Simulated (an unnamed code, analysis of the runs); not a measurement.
# Transmission past a defect: (2,2) C nanotube, F placed on top of one C, part 4 of 4

What does the defect do to the conductance?

unnamed code; DFT PBE, plane waves, PAW; relaxation of a wire's period (the session's first sound run).

So far. Step 3 (The perfect wire): At the computed energy nearest the Fermi level there are 2 channels a spin. Step 4 (Relaxation of the scattering region): The largest force component on a free atom ends at 0.032 eV/Å, under the limit of 0.07. F ends nearest to C at 1.39 Å.

**5. Transmission between the leads**

This step: DFT PBE, plane waves, PAW; transmission of a junction in a wire (unnamed code).

The cell is now read as a scatterer between two semi-infinite leads, named by two sites one period apart. The scattering states in its self-consistent potential are matched to the leads' states at each energy. One point across is taken, as for a wire in vacuum.

The input, input.yaml:

```yaml
crystal:
  lattice:
    - [9.512, 0.0, 0.0]
    - [0.0, 9.512, 0.0]
    - [0.0, 0.0, 23.241208054]
  atoms:
    - { symbol: C, position: [0.623207161, 0.582076958, -1.0e-10] }
    - { symbol: C, position: [0.634051142, 0.436873265, -1.0e-10] }
    - { symbol: C, position: [0.417923042, 0.623207161, 0.0555555559] }
    - { symbol: C, position: [0.563126735, 0.634051142, 0.0555555559] }
    - { symbol: C, position: [0.436873265, 0.365948858, 0.0555555559] }
    - { symbol: C, position: [0.582076958, 0.376792839, 0.0555555559] }
    - { symbol: C, position: [0.365948858, 0.563126735, -1.0e-10] }
    - { symbol: C, position: [0.376792839, 0.417923042, -1.0e-10] }
    - { symbol: C, position: [0.623207161, 0.582076958, 0.1111111109] }
    - { symbol: C, position: [0.634051142, 0.436873265, 0.1111111109] }
    - { symbol: C, position: [0.417923042, 0.623207161, 0.1666666669] }
    - { symbol: C, position: [0.563126735, 0.634051142, 0.1666666669] }
    - { symbol: C, position: [0.436873265, 0.365948858, 0.1666666669] }
    - { symbol: C, position: [0.582076958, 0.376792839, 0.1666666669] }
    - { symbol: C, position: [0.365948858, 0.563126735, 0.1111111109] }
    - { symbol: C, position: [0.376792839, 0.417923042, 0.1111111109] }
    - { symbol: C, position: [0.623207161, 0.582076958, 0.2222222219] }
    - { symbol: C, position: [0.634051142, 0.436873265, 0.2222222219] }
    - { symbol: C, position: [0.417923042, 0.623207161, 0.2777777779] }
    - { symbol: C, position: [0.563126735, 0.634051142, 0.2777777779] }
    - { symbol: C, position: [0.436873265, 0.365948858, 0.2777777779] }
    - { symbol: C, position: [0.582076958, 0.376792839, 0.2777777779] }
    - { symbol: C, position: [0.365948858, 0.563126735, 0.2222222219] }
    - { symbol: C, position: [0.376792839, 0.417923042, 0.2222222219] }
    - { symbol: C, position: [0.6219064616, 0.5825813566, 0.3339866563] }
    - { symbol: C, position: [0.6342431712, 0.4365823631, 0.3341244613] }
    - { symbol: C, position: [0.4152571601, 0.6232910849, 0.3895440669] }
    - { symbol: C, position: [0.5614501437, 0.6332128611, 0.3896718396] }
    - { symbol: C, position: [0.4386035436, 0.3675141038, 0.3904549092] }
    - { symbol: C, position: [0.5884024837, 0.3754085062, 0.3896063416] }
    - { symbol: C, position: [0.3651077146, 0.5635606348, 0.3335344303] }
    - { symbol: C, position: [0.3792997062, 0.4185753705, 0.3341088165] }
    - { symbol: C, position: [0.6220600109, 0.5827151996, 0.4441779075] }
    - { symbol: C, position: [0.6436779485, 0.434767758, 0.4441901036] }
    - { symbol: C, position: [0.4149601473, 0.6233109167, 0.4988277532] }
    - { symbol: C, position: [0.5611248561, 0.6331036146, 0.4986543263] }
    - { symbol: C, position: [0.4387136877, 0.3675428789, 0.4978789097] }
    - { symbol: C, position: [0.5885544029, 0.3753687697, 0.4987602071] }
    - { symbol: C, position: [0.3405114807, 0.5734054483, 0.4441697626] }
    - { symbol: C, position: [0.3737412858, 0.4096496767, 0.4441775578] }
    - { symbol: C, position: [0.6216385157, 0.5825573202, 0.5543281573] }
    - { symbol: C, position: [0.6344726343, 0.436656293, 0.554247192] }
    - { symbol: C, position: [0.4169437789, 0.6230406649, 0.6106662706] }
    - { symbol: C, position: [0.5625450535, 0.6334995668, 0.6103651733] }
    - { symbol: C, position: [0.437403304, 0.3667388854, 0.6104354194] }
    - { symbol: C, position: [0.5823978433, 0.3769721788, 0.610603969] }
    - { symbol: C, position: [0.3645773076, 0.5634348382, 0.5548625138] }
    - { symbol: C, position: [0.3792828588, 0.4185647854, 0.5542111862] }
    - { symbol: C, position: [0.623207161, 0.582076958, 0.6666666669] }
    - { symbol: C, position: [0.634051142, 0.436873265, 0.6666666669] }
    - { symbol: C, position: [0.417923042, 0.623207161, 0.7222222219] }
    - { symbol: C, position: [0.563126735, 0.634051142, 0.7222222219] }
    - { symbol: C, position: [0.436873265, 0.365948858, 0.7222222219] }
    - { symbol: C, position: [0.582076958, 0.376792839, 0.7222222219] }
    - { symbol: C, position: [0.365948858, 0.563126735, 0.6666666669] }
    - { symbol: C, position: [0.376792839, 0.417923042, 0.6666666669] }
    - { symbol: C, position: [0.623207161, 0.582076958, 0.7777777779] }
    - { symbol: C, position: [0.634051142, 0.436873265, 0.7777777779] }
    - { symbol: C, position: [0.417923042, 0.623207161, 0.8333333329] }
    - { symbol: C, position: [0.563126735, 0.634051142, 0.8333333329] }
    - { symbol: C, position: [0.436873265, 0.365948858, 0.8333333329] }
    - { symbol: C, position: [0.582076958, 0.376792839, 0.8333333329] }
    - { symbol: C, position: [0.365948858, 0.563126735, 0.7777777779] }
    - { symbol: C, position: [0.376792839, 0.417923042, 0.7777777779] }
    - { symbol: C, position: [0.623207161, 0.582076958, 0.8888888889] }
    - { symbol: C, position: [0.634051142, 0.436873265, 0.8888888889] }
    - { symbol: C, position: [0.417923042, 0.623207161, 0.9444444444] }
    - { symbol: C, position: [0.563126735, 0.634051142, 0.9444444444] }
    - { symbol: C, position: [0.436873265, 0.365948858, 0.9444444444] }
    - { symbol: C, position: [0.582076958, 0.376792839, 0.9444444444] }
    - { symbol: C, position: [0.365948858, 0.563126735, 0.8888888889] }
    - { symbol: C, position: [0.376792839, 0.417923042, 0.8888888889] }
    - { symbol: F, position: [0.1992783616, 0.6108605738, 0.4440810105] }
kpoints:
  mp_grid: { grid: [1, 1, 4] }
scf:
  occupations: { method: fermi_dirac, width: 0.05 }
hamiltonian:
  xc: pbe
output:
  transmission:
    e_range: [-1.5, 1.5]
    de: 0.05
    kmesh: [1, 1]
    reduced_basis: true
    leads: [[64, 0]]
  dos: { projected: true, e_range: [-4, 3] }
  write_potential: true
  write_density: true
  volumetric_format: npy
  elf: true
basis:
  ecutwfc: "340 eV"
```

The run is started by

```console
$ dft run input.yaml --threads 8 --pin off --max-ram 16384MiB --backend cpu --events-out ev --progress --plain --runs-dir out
```

Numbers of over 12 decimals in the logs are rounded to 6 here.

The log of the run:

```text
[...]
Crystal: 73 atoms, lattice volume = 2102.821 Å³
Basis set: ecut = 340 eV, 29909 PW (Γ)
Bands: 221, of which v1, the nominal top of the filled ones, is band 148 counted from 1 (147 counted from 0)
Symmetry: 1 space group operations
[...]
k-points: 3 of 4 (time reversal used)
[...]
SCF iter   1: F=—  HF=-18796.834183 eV  |F-HF|=—  |Δ(HF+E_count)|=         —  Δρ=8.74e-3  dr2=1.81e0  ethr=1.77e-3  ⟨swp⟩=7.0  Hψ=3356  notcnv=0  defer=136
[...]
SCF iter  13: F=-18796.703236 eV  HF=-18796.703236 eV  |F-HF|=6.92e-9  |Δ(HF+E_count)|=   2.68e-8  Δρ=8.16e-7  dr2=2.52e-8  ethr=3.39e-11  ⟨swp⟩=32.7  Hψ=5364  notcnv=0
SCF 1 converged in 13 iterations: F = -18796.703236 eV  dr2 = 2.52e-8
[...]
transmission: 4 of 40 steps passed
transmission: 15 of 40 steps passed
[...]
transmission: 40 of 40 steps passed
WARN: The output density's exchange-correlation potential varies sharply where the density is thin. Do not read a vacuum level from v_tot or v_xc, or from such a field of the output density. On a cell that repeats whose density bears no net charge and no dipole along the vacuum's axis use v_es (v_loc + v_h of the components); under efield.dipole_correction with no amplitude use v_es + v_field, which holds any externa [...]
SCF converged after 13 iterations
Free energy (F): -18796.703236 eV
[...]
Internal energy: -18796.491306 eV  (E = F + TS)
E sigma→0 (E₀):  -18796.597271 eV
Entropy (-TS):   -0.211930 eV (-2.903 meV/atom)
Fermi energy:    -0.918643 eV
[...]
--- Band table (eV) ---
  k-point 0: bands = [... 144 lower, -1.2055, -1.0743, -0.9720, -0.8538, -0.7987, -0.7293, -0.7045, -0.6113, ... 69 higher]
  k-point 1: bands = [... 144 lower, -1.1531, -1.0293, -1.0011, -0.9063, -0.8874, -0.7001, -0.5465, -0.5308, ... 69 higher]
  k-point 2: bands = [... 144 lower, -1.1133, -1.0523, -0.9847, -0.9423, -0.9335, -0.6831, -0.4034, -0.3493, ... 69 higher]
--- Transmission ---
  basis      : 641 plane waves across, 40 finite elements along
  points     : 1, standing for a mesh of 1 x 1
[...]
crystal 0  : C8, at the sites [64, 0], period 2.5824 Å, over 15.49 Å; its Hamiltonian steps by up to 12.4 meV
[...]
channels       : 1.000000e0 a spin
[...]
junction   : crystal 0 to crystal 0, -0.12 to 20.54 Å
    transmission   : 5.345294e-2 a spin
[...]
```

The job ended after 4.2 min (8 threads of Arm Neoverse V2, shared host; peak memory 5.7 GiB).

Numbers from this step:

- energy at zero smearing: -18796.5973 eV
- transmission at the energy nearest the Fermi level, one spin: 0.05345
- channels at the energy nearest the Fermi level, one spin: 1
- step of the lead's Hamiltonian: 12.4 meV

Transmission, one spin against energy, zero at the Fermi level:

| energy (eV) | transmission, one spin |
| --- | --- |
| -1.50 | 0.347 |
| -1.40 | 0.567 |
| -1.30 | 0.672 |
| -1.20 | 0.728 |
| -1.10 | 0.761 |
| -1.00 | 0.780 |
| -0.90 | 0.791 |
| -0.80 | 0.796 |
| -0.65 | 0.796 |
| -0.55 | 0.793 |
| -0.45 | 0.793 |
| -0.35 | 0.818 |
| -0.25 | 1.12 |
| -0.15 | 1.02 |
| -0.05 | 0.606 |
| 0.00 | 0.0535 |
| 0.05 | 1.33 |
| 0.10 | 1.44 |
| 0.15 | 1.39 |
| 0.25 | 0.964 |
| 0.35 | 1.81 |
| 0.40 | 1.84 |
| 0.45 | 1.83 |
| 0.55 | 1.79 |
| 0.65 | 1.71 |
| 0.80 | 1.58 |
| 0.90 | 1.62 |
| 1.00 | 1.80 |
| 1.10 | 2.12 |
| 1.20 | 2.44 |
| 1.30 | 2.69 |
| 1.40 | 2.85 |
| 1.50 | 2.91 |

Open channels of the lead, one spin against energy, zero at the Fermi level:

| energy (eV) | open channels of the lead, one spin |
| --- | --- |
| -1.50 | 1 |
| -1.40 | 1 |
| -1.30 | 1 |
| -1.20 | 1 |
| -1.10 | 1 |
| -1.00 | 1 |
| -0.90 | 1 |
| -0.80 | 1 |
| -0.65 | 1 |
| -0.55 | 1 |
| -0.45 | 1 |
| -0.35 | 1 |
| -0.25 | 2 |
| -0.15 | 2 |
| -0.05 | 2 |
| 0.00 | 1 |
| 0.05 | 2 |
| 0.15 | 2 |
| 0.25 | 2 |
| 0.35 | 2 |
| 0.45 | 2 |
| 0.55 | 2 |
| 0.65 | 2 |
| 0.80 | 3 |
| 0.90 | 3 |
| 1.00 | 3 |
| 1.10 | 3 |
| 1.20 | 3 |
| 1.30 | 3 |
| 1.40 | 3 |
| 1.50 | 3 |

Projected DOS an atom over height of the atomic layer and energy from the Fermi level.  broadened by a Gaussian of 0.15 eV, since few k-points sample the long cell.

Ten even steps from '0' (0.022 states/eV) to '9' (0.572 states/eV), each cell a mean:
```
332333535433322333
334444535434433334
445533323334555444
332222323212233232
221212565211122232
343343666333343434
545543323345555555
222221000122222212
000010000010000000
000001000100000000
000001000100000000
000001020100000000
101112141211101111
334232323242433434
343432313244343333
332433313235233333
434534423435434544
454345424554444444
454457535764454444
556778556877755566
999976757668999999
777664959455677777
```
Columns: height of the atomic layer (Å) from 1.29 to 23.2; rows upwards: energy from the Fermi level (eV) from -3.98 to 1.47.

ELF in the ca plane at fractional y = 0.623, with atoms of C and F within 0.2 Å of it. It is the smooth field of the valence electrons, not physical close to the nuclei.

Values, 13 rows by 16 columns, each cell a mean:
```
0.00 0.00 0.00 0.00 0.00 0.00 0.00 0.00 0.00 0.00 0.00 0.00 0.00 0.00 0.00 0.00
0.03 0.05 0.01 0.06 0.02 0.02 0.05 0.00 0.02 0.01 0.02 0.05 0.00 0.05 0.03 0.01
0.20 0.27 0.03 0.35 0.10 0.13 0.33 0.02 0.23 0.10 0.11 0.34 0.03 0.27 0.20 0.06
0.46 0.56 0.18 0.65 0.31 0.37 0.62 0.16 0.56 0.34 0.32 0.65 0.17 0.56 0.47 0.24
0.75 0.72 0.65 0.69 0.71 0.73 0.70 0.64 0.69 0.72 0.70 0.69 0.64 0.73 0.75 0.67
0.67 0.67 0.45 0.63 0.57 0.62 0.65 0.44 0.66 0.62 0.59 0.64 0.44 0.67 0.67 0.50
0.42 0.31 0.72 0.19 0.59 0.51 0.23 0.73 0.26 0.53 0.57 0.20 0.72 0.31 0.41 0.67
0.66 0.66 0.42 0.63 0.55 0.60 0.64 0.41 0.62 0.58 0.55 0.63 0.41 0.66 0.66 0.47
0.75 0.75 0.65 0.73 0.70 0.73 0.74 0.62 0.62 0.67 0.70 0.74 0.65 0.75 0.75 0.67
0.38 0.45 0.17 0.53 0.26 0.32 0.49 0.13 0.58 0.36 0.22 0.54 0.18 0.45 0.38 0.21
0.10 0.14 0.02 0.18 0.05 0.07 0.11 0.26 0.75 0.67 0.05 0.16 0.02 0.13 0.10 0.03
0.01 0.02 0.00 0.02 0.01 0.01 0.01 0.14 0.48 0.37 0.03 0.01 0.00 0.02 0.01 0.00
0.00 0.00 0.00 0.00 0.00 0.00 0.00 0.01 0.04 0.03 0.00 0.00 0.00 0.00 0.00 0.00
```
Columns run along c (16.0 Å, from fractional 0.07 to 0.76 of the cell), rows up along a (9.5 Å). Atoms in or near the plane, at fractional coordinates: C at (0.17, 0.42), C at (0.17, 0.56), C at (0.28, 0.42), C at (0.28, 0.56), C at (0.39, 0.42), C at (0.39, 0.56), C at (0.50, 0.41), C at (0.50, 0.56), C at (0.61, 0.42), C at (0.61, 0.56), C at (0.72, 0.42), C at (0.72, 0.56), F at (0.44, 0.20).

Electrostatic potential energy in the ca plane at fractional y = 0.623, with atoms of C and F within 0.2 Å of it. With pseudopotentials it is smooth inside the atoms' cores, unlike the true potential.

Ten even steps from '0' (-60 eV) to '9' (4 eV), each cell a mean:
```
99999999999999999999999999999999999999999999
99999999999999999999999999999999999999999999
99999999999999999999999999999999999999999999
99999999999999999999999999999999999999999999
99999999999999999999999999999999999999999999
99999999999999999999999999999999999999999999
99999999999999999999999999999999999999999999
98668999866899987689998768999876899987689998
76226767622676773167777216777721677773157777
36336302633630264363025436302643640264354016
17777101677710167772006777201677720068773005
58888535889853588886347888534889863478986347
58888525889852588986347998635889863478986347
17887101688710168872006887201688720058873005
37667303766730266573026667302665740166574016
88668877866887786677677436767865787786578778
99889999988999998899998657899988999998899999
99999999999999999999998548999999999999999999
99999999999999999999996215999999999999999999
99999999999999999999997225999999999999999999
99999999999999999999999769999999999999999999
99999999999999999999999999999999999999999999
99999999999999999999999999999999999999999999
99999999999999999999999999999999999999999999
```
Columns run along c (16.0 Å, from fractional 0.07 to 0.76 of the cell; values clipped at the 3rd and 97th percentile), rows up along a (9.5 Å). Atoms in or near the plane, at fractional coordinates: C at (0.17, 0.42), C at (0.17, 0.56), C at (0.28, 0.42), C at (0.28, 0.56), C at (0.39, 0.42), C at (0.39, 0.56), C at (0.50, 0.41), C at (0.50, 0.56), C at (0.61, 0.42), C at (0.61, 0.56), C at (0.72, 0.42), C at (0.72, 0.56), F at (0.44, 0.20).

Valence density in the ca plane at fractional y = 0.623, with atoms of C and F within 0.2 Å of it. It is the smooth field of the valence electrons, not physical close to the nuclei.

Ten steps, logarithmic in the rise over the least value, from '0' (0.00 × 1e0 e/Å³) to '9' (9.05 × 1e0 e/Å³), each cell a mean:
```
00000000000000000000000000000000000000000000
00000000000000000000000000000000000000000000
00000000000000000000000000000000000000000000
00000000000000000000000000000000000000000000
00000000000000000000000000000000000000000000
00110000011000001100000010000011000001100000
12222111222211112221111222111122211112221111
34444323444432334443233444322344432234443223
55665555566555556655455665545566554556655555
66666666666666666666666666666666666666666666
65445666544566654456665445666544566654456665
54334666432456643235664324566432456643235664
54334666432456643235664223566432356643235664
65445666544566654456665435666544566654456665
65555666555566655556666555666655566665556666
45555444555544455554555555555555544445554444
23333222333322233332234554322333322233332223
11111101111110111111124675211111110111111011
00000000000000000000136997310000000000000000
00000000000000000000026997310000000000000000
00000000000000000000013664200000000000000000
00000000000000000000001221000000000000000000
00000000000000000000000000000000000000000000
00000000000000000000000000000000000000000000
```
Columns run along c (16.0 Å, from fractional 0.07 to 0.76 of the cell), rows up along a (9.5 Å). Atoms in or near the plane, at fractional coordinates: C at (0.17, 0.42), C at (0.17, 0.56), C at (0.28, 0.42), C at (0.28, 0.56), C at (0.39, 0.42), C at (0.39, 0.56), C at (0.50, 0.41), C at (0.50, 0.56), C at (0.61, 0.42), C at (0.61, 0.56), C at (0.72, 0.42), C at (0.72, 0.56), F at (0.44, 0.20).

The transmission at the computed energy nearest the Fermi level is 0.0535, with 1 channel a spin open in the lead. The lead's Hamiltonian steps by 12.4 meV, which the program lets pass, though it counts in the error estimate.

**6. Conductance and thermopower from T(E)**

This step: Landauer integrals over the computed T(E), interpolated linearly between its energies (analysis of the runs above).

Conductance and thermopower are moments of T(E) over the thermal window.

Numbers from this step:

```
conductance at 300 K, interpolated from T(E) : 0.6035 G₀
```

T(E) held rigid; rough near sharp steps of T(E). The conductance at 300 K by shift of the leads' level:

| shift of the leads' level (eV) | conductance at 300 K (G₀) |
| --- | --- |
| -1.150 | 0.745 |
| -1.100 | 0.759 |
| -1.050 | 0.771 |
| -0.950 | 0.786 |
| -0.900 | 0.790 |
| -0.850 | 0.793 |
| -0.800 | 0.795 |
| -0.700 | 0.796 |
| -0.650 | 0.795 |
| -0.600 | 0.794 |
| -0.550 | 0.793 |
| -0.450 | 0.797 |
| -0.400 | 0.809 |
| -0.350 | 0.844 |
| -0.300 | 0.928 |
| -0.200 | 1.06 |
| -0.150 | 0.979 |
| -0.100 | 0.818 |
| -0.050 | 0.607 |
| 0.050 | 1.02 |
| 0.100 | 1.31 |
| 0.150 | 1.32 |
| 0.200 | 1.21 |
| 0.300 | 1.49 |
| 0.350 | 1.72 |
| 0.400 | 1.81 |
| 0.450 | 1.82 |
| 0.550 | 1.78 |
| 0.600 | 1.75 |
| 0.650 | 1.70 |
| 0.700 | 1.64 |
| 0.800 | 1.58 |
| 0.850 | 1.60 |
| 0.900 | 1.64 |
| 0.950 | 1.71 |
| 1.050 | 1.96 |
| 1.100 | 2.12 |
| 1.150 | 2.28 |

The two levels move by half the bias each and T(E) is held rigid. Current from the zero-bias T(E) against bias:

| bias (V) | current from the zero-bias T(E) (μA) |
| --- | --- |
| 0.000 | 0 |
| 0.100 | 5.29 |
| 0.200 | 12.7 |
| 0.300 | 21.3 |
| 0.400 | 30.2 |
| 0.500 | 38.9 |
| 0.600 | 48.0 |
| 0.700 | 57.6 |
| 0.800 | 67.7 |
| 0.900 | 77.9 |
| 1.000 | 88.0 |
| 1.100 | 98.0 |
| 1.200 | 108 |
| 1.300 | 118 |
| 1.400 | 127 |
| 1.500 | 137 |
| 1.600 | 146 |
| 1.700 | 155 |
| 1.800 | 164 |
| 1.900 | 174 |
| 2.000 | 184 |

**7. Summary of results**

| Quantity | Value |
| --- | --- |
| conductance, F placed on top of one C | 0.604 G₀ |

Summed over the computed window, 72 % of the lead's open channels pass the defect; the conductance at 300 K is 0.604 G₀. The energy step of 0.05 eV was too wide for the program's own thermal average, so the values at 300 K come from a linear interpolation of T(E) and are rough where T(E) is steep. Transport is coherent and elastic here: the atoms are frozen, so scattering by vibrations plays no part. Adsorbates are named by the site where they were placed; the distances after each relaxation show where they ended. The free region is short: held atoms still bear up to 0.4 eV/Å after a relaxation. A cutoff under the files' recommended one was taken to save time; its effect on T(E) was not tested here. A cell with an odd number of electrons ran without spin; a level of the scatterer near the Fermi level could split if spin were allowed.

[Logs are printed without paths, hosts, clocks, repeated set-up lines and the standing remarks that a program may print on its own settings, such as how far it seeks lower states.]

[Hosts, paths, dates, database ids (printed as entryN), source tags and the programs' standing remarks are cut or masked in the printed files.]
